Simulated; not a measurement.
**SrS (001) on TaN(001): work function and capacitance**

Wanted: Δφ, ε and EOT of SrS (001) on TaN(001).

Method: plane-wave DFT, LDA, built-in PAW.

## (1) Set-up

The cell holds 16 atoms: 8 Ta and 8 N. Cell: a = 4.257 Å, b = 4.257 Å, c = 24.612 Å, α = 90.0°, β = 90.0°, γ = 90.0°. Vacuum lies along c.

Coordinates:

```xyz
16
Lattice="4.2568 0.0000 0.0000 0.0000 4.2568 0.0000 0.0000 0.0000 24.6116" Properties=species:S:1:pos:R:3
Ta    0.0000    2.1284    9.0000
Ta    2.1284    0.0000    9.0000
N     0.0000    0.0000    9.0000
N     2.1284    2.1284    9.0000
Ta    0.0000    0.0000   11.2039
Ta    2.1284    2.1284   11.2039
N     0.0000    2.1284   11.2039
N     2.1284    0.0000   11.2039
Ta    0.0000    2.1284   13.4077
Ta    2.1284    0.0000   13.4077
N     0.0000    0.0000   13.4077
N     2.1284    2.1284   13.4077
Ta    0.0000    0.0000   15.6116
Ta    2.1284    2.1284   15.6116
N     0.0000    2.1284   15.6116
N     2.1284    0.0000   15.6116
```

## (2) The bare metal

The metal alone, strained to the film's lattice, gives the work function from which the change is counted. The dipole correction removes the false field that a one-sided slab makes across the periodic vacuum, so each face gets a flat vacuum level of its own.

File input.yaml:

```yaml
crystal:
  lattice:
    - [4.25678282, 0.0, 0.0]
    - [0.0, 4.25678282, 0.0]
    - [0.0, 0.0, 24.6116153247]
  atoms:
    - { symbol: Ta, position: [0.0, 0.5, 0.3656809958] }
    - { symbol: Ta, position: [0.5, 0.0, 0.3656809958] }
    - { symbol: "N", position: [0.0, 0.0, 0.3656809958] }
    - { symbol: "N", position: [0.5, 0.5, 0.3656809958] }
    - { symbol: Ta, position: [0.0, 0.0, 0.4552269986] }
    - { symbol: Ta, position: [0.5, 0.5, 0.4552269986] }
    - { symbol: "N", position: [0.0, 0.5, 0.4552269986] }
    - { symbol: "N", position: [0.5, 0.0, 0.4552269986] }
    - { symbol: Ta, position: [0.0, 0.5, 0.5447730014] }
    - { symbol: Ta, position: [0.5, 0.0, 0.5447730014] }
    - { symbol: "N", position: [0.0, 0.0, 0.5447730014] }
    - { symbol: "N", position: [0.5, 0.5, 0.5447730014] }
    - { symbol: Ta, position: [0.0, 0.0, 0.6343190042] }
    - { symbol: Ta, position: [0.5, 0.5, 0.6343190042] }
    - { symbol: "N", position: [0.0, 0.5, 0.6343190042] }
    - { symbol: "N", position: [0.5, 0.0, 0.6343190042] }
kpoints:
  mp_grid: { grid: [8, 8, 1] }
hamiltonian:
  xc: lda
scf:
  occupations: { method: fermi_dirac, width: 0.1 }
  convergence: { dr2_threshold: 1.0e-09 }
efield:
  axis: 3
  dipole_correction: true
  ramp_position: 0.97
  ramp_width: 0.06
relax:
  f_tol: 0.01
  max_steps: 90
  constraints: [{ sites: [0, 1, 2, 3, 4, 5, 6, 7] }]
output:
  write_potential: true
  write_density: true
  volumetric_format: npy
```

Started as:

```console
> dft run input.yaml --threads 4 --pin off --max-ram 12288MiB --backend cpu --events-out ev --progress --plain --runs-dir out
```

Numbers of over 12 decimals in the logs are rounded to 6 here.

The program printed:

```text
Engine: dft, aarch64-unknown-linux-gnu
Pseudopotentials: kind: paw
Pseudopotential: Ta, paw, valence charge 13, recommended cutoff 420 eV (normal), Ta.paw
Pseudopotential: N, paw, valence charge 5, recommended cutoff 420 eV (normal), N.paw
Functional definition: SPW92
  exchange = slater_x
  correlation = pw_c
Crystal: 16 atoms, lattice volume = 445.967 Å³
Basis set: ecut = 420 eV, 8659 PW (Γ)
Bands: 88, of which v1, the nominal top of the filled ones, is band 72 counted from 1 (71 counted from 0)
Symmetry: 16 space group operations
k-points: 15 of 64
Non-local potential: Ta, projectors of the file, l = 0: 3, l = 1: 2, l = 2: 2, l = 3: 1
Non-local potential: N, projectors of the file, l = 0: 2, l = 1: 2, l = 2: 1
PAW form: soft (Blöchl's): semilocal exchange-correlation on the pseudo side does not see the compensation charge
PAW frozen core: Ta, regenerated for the run's functional, and the local potential with it (the file was generated under x = pbe(κ = 0.804, μ = 0.219515), c = pbe(β = 0.066725))
PAW frozen core: N, regenerated for the run's functional, and the local potential with it (the file was generated under x = pbe(κ = 0.804, μ = 0.219515), c = pbe(β = 0.066725))
PAW one-centre angular grid: Ta, 590 points (default); XC on 64 Gauss nodes
PAW one-centre angular grid: N, 110 points (default); XC on 64 Gauss nodes
Initial density: superposition of atomic densities (neutral atoms: chi_scale 0, normalization atom), corrected by the library's trained network
Initial wavefunctions: pseudopotential atomic-orbital guess
Functional: x = slater, c = lda
SCF iter   1: F=—  HF=-80465.568824 eV  |F-HF|=—  |Δ(HF+E_count)|=         —  Δρ=1.05e-2  dr2=1.03e0  ethr=1.77e-3  p=-0.000 e·Å  D=-9.13e-16 V/Å  ΔV_dip=0.00 eV  dr2_dipole=3.43e-7  V_vac-E_F(+/−)=3.88/3.88 eV  ⟨swp⟩=8.8  Hψ=6796  notcnv=0  defer=5
efield: sawtooth ramp at fractional position 0.9700 (set: `efield.ramp_position`, or a place that a band, a saddle search or an elastic batch's reference lends), width 0.0600; the density the first Hamiltonian is built on has a dipole p = -0.000 e·Å; the dipole correction subtracts the counter field D = -9.13e-16 V/Å, which shifts the + side's vacuum level by +0.00 eV against the − side's; the planar-averaged density in the ramp window peaks in size at 2.6e-6 e/Å³
preconditioner: auto → LDOS  [metal: Δε(μ)=0.137 eV  Ē_g=9.225 eV  σ=0.100 eV  W_gap=0.32  n_scr=96 (ndim 8)  ℏωp=15.7 eV  f_vac=0.571  D(μ)=6.77/eV (n_scr^D=32)  β→1.0]
SCF iter   2: F=—  HF=-80465.472592 eV  |F-HF|=—  |Δ(HF+E_count)|=   9.62e-2  Δρ=7.27e-3  dr2=2.65e-1  ethr=7.16e-4  p=0.000 e·Å  D=1.80e-5 V/Å  ΔV_dip=-0.00 eV  dr2_dipole=3.92e-6  V_vac-E_F(+/−)=3.98/3.98 eV  ⟨swp⟩=3.5  Hψ=2478  notcnv=0
SCF iter   3: F=—  HF=-80465.423440 eV  |F-HF|=—  |Δ(HF+E_count)|=   4.92e-2  Δρ=1.03e-3  dr2=5.53e-3  ethr=1.84e-4  p=-0.000 e·Å  D=-1.54e-5 V/Å  ΔV_dip=0.00 eV  dr2_dipole=2.79e-7  V_vac-E_F(+/−)=3.98/3.98 eV  ⟨swp⟩=2.2  Hψ=2156  notcnv=0
SCF iter   4: F=—  HF=-80465.422084 eV  |F-HF|=—  |Δ(HF+E_count)|=   1.36e-3  Δρ=2.15e-4  dr2=1.85e-4  ethr=3.84e-6  p=0.000 e·Å  D=6.86e-6 V/Å  ΔV_dip=-0.00 eV  dr2_dipole=6.30e-9  V_vac-E_F(+/−)=3.99/3.99 eV  ⟨swp⟩=3.1  Hψ=2525  notcnv=0
SCF iter   5: F=—  HF=-80465.422123 eV  |F-HF|=—  |Δ(HF+E_count)|=   3.95e-5  Δρ=4.72e-5  dr2=2.34e-5  ethr=1.28e-7  p=-0.000 e·Å  D=-1.35e-6 V/Å  ΔV_dip=0.00 eV  dr2_dipole=1.18e-9  V_vac-E_F(+/−)=3.99/3.99 eV  ⟨swp⟩=3.0  Hψ=2796  notcnv=0
SCF iter   6: F=—  HF=-80465.422130 eV  |F-HF|=—  |Δ(HF+E_count)|=   6.63e-6  Δρ=1.65e-5  dr2=3.15e-6  ethr=1.62e-8  p=0.000 e·Å  D=1.89e-6 V/Å  ΔV_dip=-0.00 eV  dr2_dipole=4.09e-9  V_vac-E_F(+/−)=4.00/4.00 eV  ⟨swp⟩=2.6  Hψ=2538  notcnv=0
SCF iter   7: F=—  HF=-80465.421948 eV  |F-HF|=—  |Δ(HF+E_count)|=   1.81e-4  Δρ=4.88e-6  dr2=2.05e-7  ethr=2.19e-9  p=-0.000 e·Å  D=-2.53e-7 V/Å  ΔV_dip=0.00 eV  dr2_dipole=3.94e-10  V_vac-E_F(+/−)=4.00/4.00 eV  ⟨swp⟩=2.5  Hψ=2363  notcnv=0
SCF iter   8: F=—  HF=-80465.421948 eV  |F-HF|=—  |Δ(HF+E_count)|=   1.37e-8  Δρ=1.76e-6  dr2=3.47e-8  ethr=1.42e-10  p=0.000 e·Å  D=7.43e-8 V/Å  ΔV_dip=-0.00 eV  dr2_dipole=1.74e-12  V_vac-E_F(+/−)=4.00/4.00 eV  ⟨swp⟩=3.1  Hψ=2828  notcnv=0
SCF iter   9: F=—  HF=-80465.421948 eV  |F-HF|=—  |Δ(HF+E_count)|=   3.02e-8  Δρ=7.44e-7  dr2=3.44e-9  ethr=2.41e-11  p=0.000 e·Å  D=6.10e-8 V/Å  ΔV_dip=-0.00 eV  dr2_dipole=5.43e-12  V_vac-E_F(+/−)=4.00/4.00 eV  ⟨swp⟩=3.7  Hψ=2888  notcnv=0
SCF iter  10: F=-80465.421948 eV  HF=-80465.421948 eV  |F-HF|=2.62e-10  |Δ(HF+E_count)|=   1.14e-9  Δρ=1.99e-7  dr2=1.90e-10  ethr=1.00e-12  p=-0.000 e·Å  D=-1.67e-8 V/Å  ΔV_dip=0.00 eV  dr2_dipole=5.72e-13  V_vac-E_F(+/−)=4.00/4.00 eV  ⟨swp⟩=10.0  Hψ=9137  notcnv=0
SCF 1 converged in 10 iterations: F = -80465.421948 eV  dr2 = 1.90e-10
  greatest PAW one-centre occupation: 1.000 electrons in one spin orbital (limit 2), on the Ta atom at site 5 (counted from 0), in its partial waves of l = 0
relax step   1: F+E_penalty+E_count = -80465.42194846 eV  Δ(F+E_penalty+E_count) = +0.000e0 eV  max|allowed force component| = 2.282e0 eV/Å  Δτ_max = 0.0000 Å  (10 SCF iters, accepted)
Initial density: handed on by an earlier stage of this run
Initial wavefunctions: those handed on with the density
iter 1 solved again at ethr=5.82e-4 eV; its pass at ethr=3.10e-3 eV (dr2=8.38e-1 eV) is discarded
SCF iter   1: F=—  HF=-80466.231810 eV  |F-HF|=—  |Δ(HF+E_count)|=         —  Δρ=8.17e-3  dr2=9.17e-1  ethr=5.82e-4  p=0.000 e·Å  D=4.10e-7 V/Å  ΔV_dip=-0.00 eV  dr2_dipole=6.73e-2  V_vac-E_F(+/−)=4.05/4.05 eV  ⟨swp⟩=2.5  Hψ=5692  notcnv=0
efield: sawtooth ramp at fractional position 0.9700 (set: `efield.ramp_position`, or a place that a band, a saddle search or an elastic batch's reference lends), width 0.0600; the density the first Hamiltonian is built on has a dipole p = 0.000 e·Å; the dipole correction subtracts the counter field D = 4.10e-7 V/Å, which shifts the + side's vacuum level by -0.00 eV against the − side's; the planar-averaged density in the ramp window peaks in size at 4.6e-6 e/Å³
eigensolver tolerance schedule calibrated: the retry pair's looser diagonalisation under-reported the residual by θ = 0.09 (0.12/decade); ethr = c·dr2/N_el runs at the constant in force after the calibration composes with the one it found (an armed cap, an earlier calibration), c = 7.1e-2
preconditioner: auto → LDOS  [metal: Δε(μ)=0.077 eV  Ē_g=9.416 eV  σ=0.100 eV  W_gap=0.19  n_scr=96 (ndim 8)  ℏωp=15.7 eV  f_vac=0.570  D(μ)=7.74/eV (n_scr^D=40)  β→1.0]
[...]
SCF 3 converged in 10 iterations: F = -80466.183988 eV  dr2 = 8.97e-10
relax step   3: F+E_penalty+E_count = -80466.18398793 eV  Δ(F+E_penalty+E_count) = -7.380e-2 eV  max|allowed force component| = 4.162e-1 eV/Å  Δτ_max = 0.1297 Å  (10 SCF iters, accepted)
[...]
relax step   4: F+E_penalty+E_count = -80466.19231126 eV  Δ(F+E_penalty+E_count) = -8.323e-3 eV  max|allowed force component| = 6.883e-2 eV/Å  Δτ_max = 0.0172 Å  (9 SCF iters, accepted)
SCF iter   1: F=—  HF=-80466.193054 eV  |F-HF|=—  |Δ(HF+E_count)|=         —  Δρ=2.32e-4  dr2=1.04e-3  ethr=1.27e-5  p=0.055 e·Å  D=2.25e-2 V/Å  ΔV_dip=-0.55 eV  dr2_dipole=8.59e-5  V_vac-E_F(+/−)=3.61/4.16 eV  ⟨swp⟩=1.9  Hψ=1806  notcnv=0
efield: sawtooth ramp at fractional position 0.9700 (set: `efield.ramp_position`, or a place that a band, a saddle search or an elastic batch's reference lends), width 0.0600; the density the first Hamiltonian is built on has a dipole p = 0.055 e·Å; the dipole correction subtracts the counter field D = 2.25e-2 V/Å, which shifts the + side's vacuum level by -0.55 eV against the − side's; the planar-averaged density in the ramp window peaks in size at 4.9e-6 e/Å³
preconditioner: auto → LDOS  [metal: Δε(μ)=0.036 eV  Ē_g=9.346 eV  σ=0.100 eV  W_gap=0.09  n_scr=96 (ndim 8)  ℏωp=15.7 eV  f_vac=0.571  D(μ)=7.47/eV (n_scr^D=40)  β→1.0]
SCF iter   2: F=—  HF=-80466.193002 eV  |F-HF|=—  |Δ(HF+E_count)|=   5.29e-5  Δρ=1.71e-4  dr2=3.32e-4  ethr=7.20e-7  p=0.057 e·Å  D=2.30e-2 V/Å  ΔV_dip=-0.57 eV  dr2_dipole=1.86e-5  V_vac-E_F(+/−)=3.60/4.16 eV  ⟨swp⟩=3.1  Hψ=2595  notcnv=0
SCF iter   3: F=—  HF=-80466.192920 eV  |F-HF|=—  |Δ(HF+E_count)|=   8.13e-5  Δρ=3.47e-5  dr2=2.56e-5  ethr=2.30e-7  p=0.056 e·Å  D=2.28e-2 V/Å  ΔV_dip=-0.56 eV  dr2_dipole=2.64e-6  V_vac-E_F(+/−)=3.60/4.16 eV  ⟨swp⟩=2.3  Hψ=2216  notcnv=0
SCF iter   4: F=—  HF=-80466.192921 eV  |F-HF|=—  |Δ(HF+E_count)|=   1.10e-6  Δρ=6.22e-6  dr2=1.40e-6  ethr=1.78e-8  p=0.056 e·Å  D=2.28e-2 V/Å  ΔV_dip=-0.56 eV  dr2_dipole=1.98e-7  V_vac-E_F(+/−)=3.60/4.16 eV  ⟨swp⟩=2.7  Hψ=2199  notcnv=0
SCF iter   5: F=—  HF=-80466.192734 eV  |F-HF|=—  |Δ(HF+E_count)|=   1.88e-4  Δρ=1.90e-6  dr2=3.56e-8  ethr=9.71e-10  p=0.056 e·Å  D=2.28e-2 V/Å  ΔV_dip=-0.56 eV  dr2_dipole=5.89e-9  V_vac-E_F(+/−)=3.60/4.16 eV  ⟨swp⟩=2.1  Hψ=2125  notcnv=0
SCF iter   6: F=—  HF=-80466.192734 eV  |F-HF|=—  |Δ(HF+E_count)|=   1.94e-8  Δρ=6.81e-7  dr2=2.64e-9  ethr=2.47e-11  p=0.056 e·Å  D=2.28e-2 V/Å  ΔV_dip=-0.56 eV  dr2_dipole=1.01e-10  V_vac-E_F(+/−)=3.60/4.16 eV  ⟨swp⟩=3.1  Hψ=2478  notcnv=0
SCF iter   7: F=-80466.192734 eV  HF=-80466.192734 eV  |F-HF|=1.60e-10  |Δ(HF+E_count)|=   6.87e-9  Δρ=1.88e-7  dr2=2.18e-10  ethr=1.00e-12  p=0.056 e·Å  D=2.28e-2 V/Å  ΔV_dip=-0.56 eV  dr2_dipole=1.34e-11  V_vac-E_F(+/−)=3.60/4.16 eV  ⟨swp⟩=10.5  Hψ=9385  notcnv=0
SCF 5 converged in 7 iterations: F = -80466.192734 eV  dr2 = 2.18e-10
relax step   5: F+E_penalty+E_count = -80466.19273381 eV  Δ(F+E_penalty+E_count) = -4.225e-4 eV  max|allowed force component| = 4.212e-3 eV/Å  Δτ_max = 0.0029 Å  (7 SCF iters, accepted)
NSCF: frozen V_eff on 15 k-points
the band table was solved once a step of the walk had ended and its energy, with any forces and stress, was formed, with the checks that follow a solve (6506 applications of the Hamiltonian). They found nothing against the state; the energy, forces and stress were not computed again (output.eigenvalues in the input reference)
WARN: The output density's exchange-correlation potential varies sharply where the density is thin. Do not read a vacuum level from v_tot or v_xc, or from such a field of the output density. On a cell that repeats whose density bears no net charge and no dipole along the vacuum's axis use v_es (v_loc + v_h of the components); under efield.dipole_correction with no amplitude use v_es + v_field, which holds any externa [...]
SCF converged after 7 iterations
Free energy (F): -80466.192734 eV
Harris-Foulkes:  -80466.192734 eV  (|F-HF|=1.60e-10)
Internal energy: -80465.954441 eV  (E = F + TS)
E sigma→0 (E₀):  -80466.073588 eV
Entropy (-TS):   -0.238292 eV (-14.893 meV/atom)
Fermi energy:    5.689772 eV
Dipole field:    D = 0.022827 V/Å  (p = 0.056260 e·Å, saw-weighted, corrected)
Work function:   Φ+ = 3.6028 eV   Φ− = 4.1646 eV
Levels:          The Fermi level and band energies are counted from a zero that moves with the ramp; work functions are not
--- Per-component energies (eV) ---
  E_band       = -2622.864807
  E_kinetic    = 4012.853997
  E_local      = -181837.812102  (includes V_loc(G=0)·N_el)
  E_nonlocal   = 541.855048
  E_hartree    = 89014.579405
  E_xc         = -2222.206211
  E_vxc        = -2255.555050  (∫ρ·V_xc dr)
  E_paw        = -66141.975560  (= ΣΔE_a)
  E_vpaw       = -1113.280611  (= ΣTr[D̂ρ^β])
  E_aug_tail   = 0.002174  (compensation charges beyond the density's cutoff)
  E_efield     = 0.000642  (sawtooth field / dipole correction)
  E_vefield    = -0.086968  (∫n·V_field dr)
  E_ewald      = 76164.036591
  E_core_change = 2.711575  (= ΣΔE_core)
  E_smearing   = -0.238292  (= −TS)
  E_closure    = -0.000000  (closes the sum)
  Σ components = -80466.192734   (vs F -80466.192734, Δ=0.00e0)
--- Forces (eV/Å), atoms counted from 1 ---
  atom   1  Ta    -0.00000000     0.00000000     2.08321241
  atom   2  Ta    -0.00000000     0.00000000     2.08321241
  atom   3  N      0.00000000     0.00000000    -1.24225202
  atom   4  N      0.00000000     0.00000000    -1.24225202
  atom   5  Ta     0.00000000     0.00000000    -1.06748407
  atom   6  Ta     0.00000000     0.00000000    -1.06748407
  atom   7  N     -0.00000000    -0.00000000     0.22821237
  atom   8  N     -0.00000000    -0.00000000     0.22821237
  atom   9  Ta     0.00000000    -0.00000000     0.00421197
  atom  10  Ta     0.00000000    -0.00000000     0.00421197
  atom  11  N     -0.00000000     0.00000000    -0.00369385
  atom  12  N     -0.00000000     0.00000000    -0.00369385
  atom  13  Ta    -0.00000000    -0.00000000     0.00075038
  atom  14  Ta    -0.00000000    -0.00000000     0.00075038
  atom  15  N     -0.00000000     0.00000000    -0.00357482
  atom  16  N     -0.00000000     0.00000000    -0.00357482
  max |Σ_I F_I| component: 1.24e-3 eV/Å
--- Band table (eV; the first three rows and the last of 15) ---
  k-point 0: bands = [... 68 lower, 2.2800, 3.0201, 3.4621, 3.4621, 4.3920, 4.3920, 4.7165, 6.1172, ... 12 higher]
  k-point 1: bands = [... 68 lower, 3.1623, 3.5080, 3.6250, 3.6861, 4.2398, 4.5973, 4.8005, 5.9690, ... 12 higher]
  k-point 2: bands = [... 68 lower, 3.6614, 3.8536, 4.3398, 4.4984, 4.8268, 5.0383, 5.2493, 5.6327, ... 12 higher]
  k-point 14: bands = [... 68 lower, 6.7640, 6.7640, 6.8247, 6.8247, 7.1225, 7.1225, 7.3215, 7.3215, ... 12 higher]
--- Relaxed structure (5 steps of the walk, 5 accepted, 0 SCFs on fresh bases) ---
  F+E_penalty+E_count = -80466.19273381 eV   max|allowed force component| = 4.212e-3 eV/Å
  atoms:
    - { symbol: Ta, position: [0.0, 0.5, 0.3656809958] }
    - { symbol: Ta, position: [0.5, 0.0, 0.3656809958] }
    - { symbol: N, position: [0.0, 0.0, 0.3656809958] }
    - { symbol: N, position: [0.5, 0.5, 0.3656809958] }
    - { symbol: Ta, position: [0.0, 0.0, 0.4552269986] }
    - { symbol: Ta, position: [0.5, 0.5, 0.4552269986] }
    - { symbol: N, position: [0.0, 0.5, 0.4552269986] }
    - { symbol: N, position: [0.5, 0.0, 0.4552269986] }
    - { symbol: Ta, position: [0, 0.5, 0.549777] }
    - { symbol: Ta, position: [0.5, 0, 0.549777] }
    - { symbol: N, position: [0, 0, 0.545945] }
    - { symbol: N, position: [0.5, 0.5, 0.545945] }
    - { symbol: Ta, position: [0, 0, 0.631156] }
    - { symbol: Ta, position: [0.5, 0.5, 0.631156] }
    - { symbol: N, position: [0, 0.5, 0.644068] }
    - { symbol: N, position: [0.5, 0, 0.644068] }
```

Elapsed: 91 s, on 4 threads of Arm Neoverse V1, shared host; peak memory 1.2 GiB; 6 min of CPU time.

Relaxation path:

```
step  energy less that of the first step (eV)  largest force component (eV/Å)
   1                                   0.0000                          2.2817
   2                                  -0.6882                          0.7688
   3                                  -0.7620                          0.4162
   4                                  -0.7704                          0.0688
   5                                  -0.7708                          0.0042
```

The run keeps the 16 symmetry operations that it works with, so distortions that break them were not tested.

The atoms that moved most (Å):

```
atom     dx     dy      dz  length
 N16  0.000  0.000   0.240   0.240
 N15  0.000  0.000   0.240   0.240
Ta10  0.000  0.000   0.123   0.123
 Ta9  0.000  0.000   0.123   0.123
Ta13  0.000  0.000  -0.078   0.078
Ta14  0.000  0.000  -0.078   0.078
 N11  0.000  0.000   0.029   0.029
 N12  0.000  0.000   0.029   0.029
```

Final coordinates:

```xyz
16
Lattice="4.2568 0.0000 0.0000 0.0000 4.2568 0.0000 0.0000 0.0000 24.6116" Properties=species:S:1:pos:R:3
Ta    0.0000    2.1284    9.0000
Ta    2.1284    0.0000    9.0000
N     0.0000    0.0000    9.0000
N     2.1284    2.1284    9.0000
Ta    0.0000    0.0000   11.2039
Ta    2.1284    2.1284   11.2039
N     0.0000    2.1284   11.2039
N     2.1284    0.0000   11.2039
Ta    0.0000    2.1284   13.5309
Ta    2.1284    0.0000   13.5309
N     0.0000    0.0000   13.4366
N     2.1284    2.1284   13.4366
Ta    0.0000    0.0000   15.5338
Ta    2.1284    2.1284   15.5338
N     0.0000    2.1284   15.8515
N     2.1284    0.0000   15.8515
```

This step gave:

```
energy at zero smearing        : -80466.0736 eV
work function, upper face      : 3.603 eV
work function, lower face      : 4.165 eV
dipole along the normal        : 0.05626 e·Å
step between the vacuum levels : -0.5618 eV
```

Running mean over 2.204 and then 3.01 Å of the planar mean; the ramp of the sawtooth is left out. Electron's electrostatic potential energy less the Fermi level against z:

```
z (Å)  electron's electrostatic potential energy less the Fermi level (eV)
  3.5                                                                 4.16
  4.0                                                                 4.16
  4.5                                                                 4.14
  5.0                                                                 4.08
  5.5                                                                 3.92
  6.0                                                                 3.44
  6.5                                                                 2.16
  7.0                                                               -0.130
  7.5                                                                -2.96
  8.0                                                                -5.91
  8.5                                                                -8.81
  9.0                                                                -11.4
  9.5                                                                -13.2
 10.0                                                                -14.0
 10.5                                                                -14.1
 11.0                                                                -14.0
 11.5                                                                -13.9
 12.0                                                                -13.9
 12.5                                                                -14.0
 13.0                                                                -14.2
 13.5                                                                -14.4
 14.0                                                                -14.5
 14.5                                                                -14.5
 15.0                                                                -13.9
 15.5                                                                -12.2
 16.0                                                                -9.66
 16.5                                                                -6.71
 17.0                                                                -3.76
 17.5                                                               -0.966
 18.0                                                                 1.37
 18.5                                                                 2.83
 19.0                                                                 3.39
 19.5                                                                 3.54
 20.0                                                                 3.58
 20.5                                                                 3.60
 21.0                                                                 3.60
 21.5                                                                 3.60
```

The relaxation took 5 steps and lowered the energy by 0.77 eV; the largest force on the free atoms ends at 0.0042 eV/Å.

The work function of the upper face is 3.60 eV.

[end of part 1 of 5]

[Logs are printed without paths, hosts, clocks, repeated set-up lines and the standing remarks that a program may print on its own settings, such as how far it seeks lower states.]

[Hosts, paths, dates, database ids (printed as entryN), source tags and the programs' standing remarks are cut or masked in the printed files.]

[Maps of the electrostatic potential energy from the program leave out the sawtooth potential of an applied field or a dipole correction, so their vacuum need not be flat; planar profiles and work functions include it.]
